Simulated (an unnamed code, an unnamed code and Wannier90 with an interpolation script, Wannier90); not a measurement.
# SiO2 (I-42d): what limits a Wannier interpolation of GW

Wanted: errors and cost of interpolated bands of SiO2 (I-42d) under coarser or faulty settings.

Calculated with Wannier90 4.0.3; maximally localised Wannier functions from the overlaps of LDA states (plane waves, PAW).

**1. Starting point**

It takes space group I-42d (No. 122, tetragonal). Conventional cell: a = 4.748 Å, b = 4.748 Å, c = 7.488 Å, α = 90.00°, β = 90.00°, γ = 90.00°. Nearest to Si lie 4 O at 1.62 Å. Nearest to O lie 2 Si at 1.62 Å. Farther neighbours and most contacts between anions are not listed.

The cell and positions come from the Crystallography Open Database and are kept as given unless a step says otherwise.

**2. Wannier model on 6×6×6, by Wannier90**

The input, w.win:

```
num_iter = 1200
conv_tol = 1.0e-8
conv_window = 5
dis_num_iter = 4000
dis_conv_tol = 1.0e-8
dis_mix_ratio = 0.7
write_hr = true
use_ws_distance = false
num_print_cycles = 50
! dft wannier90 interface
! projections by site (counted from 0) and shell: 2 2P, 3 2P, 4 2P, 5 2P, 0 3S, 1 3S, 0 3P, 1 3P
! states of the run's bands (counted from 1): 1-30
num_bands = 30
num_wann  = 20
dis_win_min = -2.19
dis_win_max = 17.53
dis_froz_min = -2.19
dis_froz_max = 9.65
guiding_centres = true
ws_search_size = 2 2 3

begin unit_cell_cart
Ang
                 -2.37405                  2.37405                    3.744
                  2.37405                 -2.37405                    3.744
                  2.37405                  2.37405                   -3.744
end unit_cell_cart

begin atoms_frac
Si                       0.0                      0.0                      0.0
Si                      0.75                     0.25                      0.5
O                    0.99838                    0.625                  0.87338
O                      0.375                  0.24838                  0.37338
O                    0.75162                    0.125                  0.12662
O                      0.875                  0.00162                  0.62662
end atoms_frac

mp_grid = 6 6 6

[... the mesh's points ...]
```

Command:

```sh
OMP_NUM_THREADS=1 mpirun -n 8 wannier90.x w > wannier90.x.log
```

The program printed:

```text
TEM
                                    ------

                              Lattice Vectors (Ang)
                    a_1    -2.374050   2.374050   3.744000
                    a_2     2.374050  -2.374050   3.744000
                    a_3     2.374050   2.374050  -3.744000

                   Unit Cell Volume:      84.40643  (Ang^3)

                        Reciprocal-Space Vectors (Ang^-1)
                    b_1    -0.000000   1.323305   0.839101
                    b_2     1.323305  -0.000000   0.839101
                    b_3     1.323305   1.323305  -0.000000

 *----------------------------------------------------------------------------*
 |   Site       Fractional Coordinate          Cartesian Coordinate (Ang)     |
 +----------------------------------------------------------------------------+
 | si   1   0.00000   0.00000   0.00000   |    0.00000   0.00000   0.00000    |
 | si   2   0.75000   0.25000   0.50000   |    0.00000   2.37405   1.87200    |
 | o    1   0.99838   0.62500   0.87338   |    1.18702   2.95987   2.80800    |
 | o    2   0.37500   0.24838   0.37338   |    0.58582   1.18702   0.93600    |
 | o    3   0.75162   0.12500   0.12662   |   -1.18702   1.78823   2.80800    |
 | o    4   0.87500   0.00162   0.62662   |   -0.58582   3.56107   0.93600    |
 *----------------------------------------------------------------------------*
                                ------------
                                K-POINT GRID
                                ------------

             Grid size =  6 x  6 x  6      Total points =  216

 *---------------------------------- MAIN ------------------------------------*
 |  Number of Wannier Functions               :                20             |
 |  Number of Objective Wannier Functions     :                20             |
 |  Number of input Bloch states              :                30             |
 |  Output verbosity (1=low, 5=high)          :                 1             |
 |  Timing Level (1=low, 5=high)              :                 1             |
 |  Optimisation (0=memory, 3=speed)          :                 3             |
 |  Length Unit                               :               Ang             |
 |  Post-processing setup (write *.nnkp)      :                 F             |
 |  Using Gamma-only branch of algorithms     :                 F             |
 *----------------------------------------------------------------------------*
 *------------------------------- WANNIERISE ---------------------------------*
 |  Total number of iterations                :              1200             |
 |  Number of CG steps before reset           :                 5             |
 |  Trial step length for line search         :             2.000             |
 |  Convergence tolerence                     :         0.100E-07             |
[...]
Delta: O_D=  0.2051021E-05 O_OD= -0.2073434E-05 O_TOT= -0.2241293E-07 <-- DLTA
 ------------------------------------------------------------------------------
 Cycle:   1050
[...]
Sum of centres and spreads ( -0.130534, 38.114372, 28.251317 )    46.68426257

   1050    -0.316E-07     0.0001224912       46.6842625660      17.85  <-- CONV
        O_D=      0.8693866 O_OD=     10.5279600 O_TOT=     46.6842626 <-- SPRD
 Delta: O_D= -0.2396132E-05 O_OD=  0.2364507E-05 O_TOT= -0.3162486E-07 <-- DLTA
[...]
Cycle:   1100
[...]
Sum of centres and spreads ( -0.130535, 38.114373, 28.251315 )    46.68426104

   1100    -0.837E-07     0.0001697045       46.6842610382      18.55  <-- CONV
        O_D=      0.8693889 O_OD=     10.5279562 O_TOT=     46.6842610 <-- SPRD
 Delta: O_D= -0.1397681E-05 O_OD=  0.1313987E-05 O_TOT= -0.8369363E-07 <-- DLTA
[...]
Cycle:   1150
[...]
Sum of centres and spreads ( -0.130535, 38.114372, 28.251316 )    46.68425971

   1150    -0.279E-07     0.0001125161       46.6842597096      19.25  <-- CONV
        O_D=      0.8693872 O_OD=     10.5279566 O_TOT=     46.6842597 <-- SPRD
 Delta: O_D= -0.3264233E-05 O_OD=  0.3236331E-05 O_TOT= -0.2790228E-07 <-- DLTA
[...]
Cycle:   1200
[...]
Sum of centres and spreads ( -0.130535, 38.114373, 28.251315 )    46.68425861

   1200    -0.137E-07     0.0001325293       46.6842586094      19.94  <-- CONV
        O_D=      0.8693882 O_OD=     10.5279545 O_TOT=     46.6842586 <-- SPRD
 Delta: O_D=  0.7852848E-06 O_OD= -0.7989562E-06 O_TOT= -0.1367138E-07 <-- DLTA
 ------------------------------------------------------------------------------
 Final State
[...]
WF centre and spread   19  (  0.718436,  2.575518,  1.286932 )     2.31162363
  WF centre and spread   20  ( -0.303054,  2.998290,  2.411607 )     2.01421110
  Sum of centres and spreads ( -0.130535, 38.114373, 28.251315 )    46.68425861

         Spreads (Ang^2)       Omega I      =    35.286915975
        ================       Omega D      =     0.869388180
                               Omega OD     =    10.527954454
    Final Spread (Ang^2)       Omega Total  =    46.684258609
 ------------------------------------------------------------------------------

 Writing checkpoint file w.chk... done

 *---------------------------------------------------------------------------*
 |                               PLOTTING                                    |
 *---------------------------------------------------------------------------*

 *===========================================================================*
 |                             TIMING INFORMATION                            |
 *===========================================================================*
 |    Tag                                                Ncalls      Time (s)|
 |---------------------------------------------------------------------------|
 |kmesh: get                                        :         1         0.049|
 |overlap: read                                     :         1         1.094|
 |dis: main                                         :         1         3.087|
 |wann: main                                        :         1        16.921|
 |plot: main                                        :         1         0.142|
 *---------------------------------------------------------------------------*
 All done: wannier90 exiting
```

Run time: 22 s. Hardware: 8 MPI ranks of Arm Neoverse V2, shared host.

The loop ended before it converged.

**3. Wannier model on 6×6×6, by Wannier90**

w.win: that of step 2 with these lines changed.

```diff
@@ -11,9 +11,9 @@
 ! projections by site (counted from 0) and shell: 2 2P, 3 2P, 4 2P, 5 2P, 0 3S, 1 3S, 0 3P, 1 3P
-! states of the run's bands (counted from 1): 1-30
-num_bands = 30
+! states of the run's bands (counted from 1): 1-36
+num_bands = 36
 num_wann  = 20
 dis_win_min = -2.19
-dis_win_max = 17.53
+dis_win_max = 21.33
 dis_froz_min = -2.19
-dis_froz_max = 9.65
+dis_froz_max = 10.65
 guiding_centres = true
```

The program printed:

```text
[banner, memory and clock lines left out]
TEM
                                    ------

                              Lattice Vectors (Ang)
                    a_1    -2.374050   2.374050   3.744000
                    a_2     2.374050  -2.374050   3.744000
                    a_3     2.374050   2.374050  -3.744000

                   Unit Cell Volume:      84.40643  (Ang^3)

                        Reciprocal-Space Vectors (Ang^-1)
                    b_1    -0.000000   1.323305   0.839101
                    b_2     1.323305  -0.000000   0.839101
                    b_3     1.323305   1.323305  -0.000000

 *----------------------------------------------------------------------------*
 |   Site       Fractional Coordinate          Cartesian Coordinate (Ang)     |
 +----------------------------------------------------------------------------+
 | si   1   0.00000   0.00000   0.00000   |    0.00000   0.00000   0.00000    |
 | si   2   0.75000   0.25000   0.50000   |    0.00000   2.37405   1.87200    |
 | o    1   0.99838   0.62500   0.87338   |    1.18702   2.95987   2.80800    |
 | o    2   0.37500   0.24838   0.37338   |    0.58582   1.18702   0.93600    |
 | o    3   0.75162   0.12500   0.12662   |   -1.18702   1.78823   2.80800    |
 | o    4   0.87500   0.00162   0.62662   |   -0.58582   3.56107   0.93600    |
 *----------------------------------------------------------------------------*
                                ------------
                                K-POINT GRID
                                ------------

             Grid size =  6 x  6 x  6      Total points =  216

 *---------------------------------- MAIN ------------------------------------*
 |  Number of Wannier Functions               :                20             |
[...]
Delta: O_D=  0.1104085E-04 O_OD= -0.1177413E-04 O_TOT= -0.7332818E-06 <-- DLTA
 Cycle:   1200
[...]
Sum of centres and spreads (  0.385426, 37.968772, 32.547130 )    38.82990874

   1200    -0.524E-04     0.0321528372       38.8299087432      29.07  <-- CONV
        O_D=      1.2835881 O_OD=      8.2079628 O_TOT=     38.8299087 <-- SPRD
 Delta: O_D=  0.5382375E-03 O_OD= -0.5906691E-03 O_TOT= -0.5243157E-04 <-- DLTA
 Final State
[...]
WF centre and spread   19  (  0.611650,  2.711649,  1.391579 )     1.69563501
  WF centre and spread   20  (  0.288835,  1.743197,  2.378296 )     1.70647476
  Sum of centres and spreads (  0.385426, 37.968772, 32.547130 )    38.82990874

         Spreads (Ang^2)       Omega I      =    29.338357888
        ================       Omega D      =     1.283588073
                               Omega OD     =     8.207962782
    Final Spread (Ang^2)       Omega Total  =    38.829908743

 Writing checkpoint file w.chk... done

 *---------------------------------------------------------------------------*
 |                               PLOTTING                                    |
 *---------------------------------------------------------------------------*

 *===========================================================================*
 |                             TIMING INFORMATION                            |
 *===========================================================================*
 |    Tag                                                Ncalls      Time (s)|
 |---------------------------------------------------------------------------|
 |kmesh: get                                        :         1         0.049|
 |overlap: read                                     :         1         1.557|
 |dis: main                                         :         1        12.486|
 |wann: main                                        :         1        16.625|
 |plot: main                                        :         1         0.140|
 *---------------------------------------------------------------------------*
 All done: wannier90 exiting
```

It took 32 s on 8 MPI ranks.

Frozen up to 9.82 eV; above it the model need not follow the bands. Electronic bands along the path, in eV, zero at the valence-band top; v1 is the highest filled band, c1 the lowest empty one:

| point | v4 | v3 | v2 | v1 | c1 | c2 | c3 | c4 |
| --- | --- | --- | --- | --- | --- | --- | --- | --- |
| Γ | -1.33 | -1.03 | 0.00 | 0.00 | 5.82 | 8.45 | 11.10 | 11.21 |
| halfway | -1.28 | -0.75 | -0.10 | -0.10 | 7.13 | 9.32 | 9.94 | 10.58 |
| X | -0.74 | -0.74 | -0.23 | -0.23 | 9.24 | 9.24 | 9.98 | 10.00 |
| halfway | -0.77 | -0.77 | -0.26 | -0.26 | 9.24 | 9.24 | 9.81 | 9.81 |
| P | -0.80 | -0.80 | -0.29 | -0.29 | 9.23 | 9.23 | 9.69 | 9.69 |
| halfway | -1.12 | -0.79 | -0.33 | -0.15 | 8.60 | 9.17 | 9.81 | 9.85 |
| N | -1.27 | -0.68 | -0.28 | -0.18 | 8.20 | 8.95 | 9.79 | 10.03 |
| halfway | -1.33 | -0.87 | -0.10 | -0.08 | 6.76 | 9.03 | 9.94 | 10.56 |
| Γ | -1.33 | -1.03 | 0.00 | 0.00 | 5.82 | 8.45 | 11.10 | 11.21 |
| halfway | -1.60 | -1.06 | -0.07 | -0.07 | 6.94 | 8.88 | 9.94 | 9.96 |
| M | -1.50 | -1.50 | -0.10 | -0.10 | 8.79 | 8.79 | 9.47 | 9.47 |
| halfway | -1.51 | -1.32 | -0.18 | -0.11 | 8.87 | 8.96 | 9.32 | 9.54 |
| S | -1.17 | -1.02 | -0.40 | -0.14 | 8.84 | 9.09 | 9.43 | 9.78 |
| jump to S0 | -1.17 | -1.02 | -0.39 | -0.13 | 8.84 | 9.09 | 9.43 | 9.78 |
| halfway | -1.14 | -0.85 | -0.19 | -0.09 | 7.07 | 9.28 | 9.88 | 10.89 |
| Γ | -1.33 | -1.03 | 0.00 | 0.00 | 5.82 | 8.45 | 11.10 | 11.21 |
| jump to X | -0.74 | -0.74 | -0.23 | -0.23 | 9.24 | 9.24 | 9.98 | 10.00 |
| halfway | -0.76 | -0.75 | -0.26 | -0.26 | 9.24 | 9.25 | 10.03 | 10.08 |
| R | -0.87 | -0.86 | -0.28 | -0.28 | 9.23 | 9.24 | 9.80 | 9.82 |
| jump to G | -0.87 | -0.87 | -0.28 | -0.28 | 9.24 | 9.24 | 9.78 | 9.80 |
| halfway | -1.27 | -1.27 | -0.18 | -0.18 | 9.02 | 9.03 | 9.41 | 9.41 |
| M | -1.50 | -1.50 | -0.10 | -0.10 | 8.79 | 8.79 | 9.47 | 9.47 |

The same for Kohn-Sham, solved directly:

| point | v4 | v3 | v2 | v1 | c1 | c2 | c3 | c4 |
| --- | --- | --- | --- | --- | --- | --- | --- | --- |
| Γ | -1.33 | -1.03 | 0.00 | 0.00 | 5.82 | 8.45 | 11.10 | 11.10 |
| X | -0.74 | -0.74 | -0.23 | -0.23 | 9.24 | 9.24 | 9.93 | 9.93 |
| P | -0.80 | -0.80 | -0.29 | -0.29 | 9.23 | 9.23 | 9.69 | 9.69 |
| N | -1.27 | -0.68 | -0.28 | -0.18 | 8.20 | 8.95 | 9.79 | 10.00 |
| Γ | -1.33 | -1.03 | 0.00 | 0.00 | 5.82 | 8.45 | 11.10 | 11.10 |
| M | -1.50 | -1.50 | -0.10 | -0.10 | 8.79 | 8.79 | 9.47 | 9.47 |
| S | -1.17 | -1.02 | -0.40 | -0.13 | 8.84 | 9.09 | 9.43 | 9.75 |
| S0 | -1.17 | -1.02 | -0.40 | -0.13 | 8.84 | 9.09 | 9.43 | 9.75 |
| Γ | -1.33 | -1.03 | 0.00 | 0.00 | 5.82 | 8.45 | 11.10 | 11.10 |
| X | -0.74 | -0.74 | -0.23 | -0.23 | 9.24 | 9.24 | 9.93 | 9.93 |
| R | -0.87 | -0.87 | -0.28 | -0.28 | 9.24 | 9.24 | 9.76 | 9.76 |
| G | -0.87 | -0.87 | -0.28 | -0.28 | 9.24 | 9.24 | 9.76 | 9.76 |
| M | -1.50 | -1.50 | -0.10 | -0.10 | 8.79 | 8.79 | 9.47 | 9.47 |

The loop ended before it converged.

(Continued in part 2 of 2.)

[Paths, hosts, dates, memory and timing lines, banners, echoed tables and standing remarks are left out of the program output.]

[Logs are printed without paths, hosts, clocks, repeated set-up lines and the standing remarks that a program may print on its own settings, such as how far it seeks lower states.]

[Runs of the session that timed out or met a known fault of the program may be left out.]

[Hosts, paths, dates, database ids (printed as entryN), source tags and the programs' standing remarks are cut or masked in the printed files.]
